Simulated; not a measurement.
```
! title: Simulated STM of 1T-GeBr2, 2 layers, AB
! method: plane-wave DFT, PBE-D4, built-in PAW; Tersoff-Hamann images (and 4 further levels or steps)
! program: unnamed code
! settings of one run: cutoff 420 eV, 24×24×1 k-mesh, Fermi-Dirac occupations, smearing width 0.05 eV, surface 1T-GeBr2, 2 layers, AB, biases (-1, -1.5, -2.5, 1, 1.5, 2.5) V, heights (3, 5) Å
! cost: 7 runs, 5.7 min in all on 4 threads of Arm Neoverse V2, shared host (the runs of this entry)
! notes: The program’s warnings: dispersion switch in reach and xc potential rough in thin density. Spin-orbit coupling is left out.
! ionisation energy, upper face: 6.43 eV
! filled states, sample bias -1.5 V, setpoint the mean density at 3 Å: corrugation 0.66 Å, highest over Br
! filled states, sample bias -1.5 V, setpoint the mean density at 5 Å: corrugation 0.16 Å, highest over Br
! filled states, sample bias -2.5 V, setpoint the mean density at 3 Å: corrugation 0.44 Å, highest over Br
! filled states, sample bias -2.5 V, setpoint the mean density at 5 Å: corrugation 0.15 Å, highest over Br
! empty states, sample bias +1.5 V, setpoint the mean density at 3 Å: corrugation 0.12 Å, highest over Ge
! empty states, sample bias +1.5 V, setpoint the mean density at 5 Å: corrugation 0.0090 Å, too flat to name a site
! empty states, sample bias +2.5 V, setpoint the mean density at 3 Å: corrugation 0.35 Å, highest over Br
! empty states, sample bias +2.5 V, setpoint the mean density at 5 Å: corrugation 0.098 Å, highest over Br
CELL_PARAMETERS angstrom
4.00031 0.00000 0.00000
-2.00016 3.46437 0.00000
0.00000 0.00000 26.67983
ATOMIC_POSITIONS crystal
Br 0.66667 0.33333 0.31859
Ge 0.00000 0.00000 0.37961
Br 0.33333 0.66667 0.44054
Br 0.00000 0.00000 0.55946
Ge 0.33333 0.66667 0.62039
Br 0.66667 0.33333 0.68141
```

[Logs are printed without paths, hosts, clocks, repeated set-up lines and the standing remarks that a program may print on its own settings, such as how far it seeks lower states.]

[Hosts, paths, dates, database ids (printed as entryN), source tags and the programs' standing remarks are cut or masked in the printed files.]
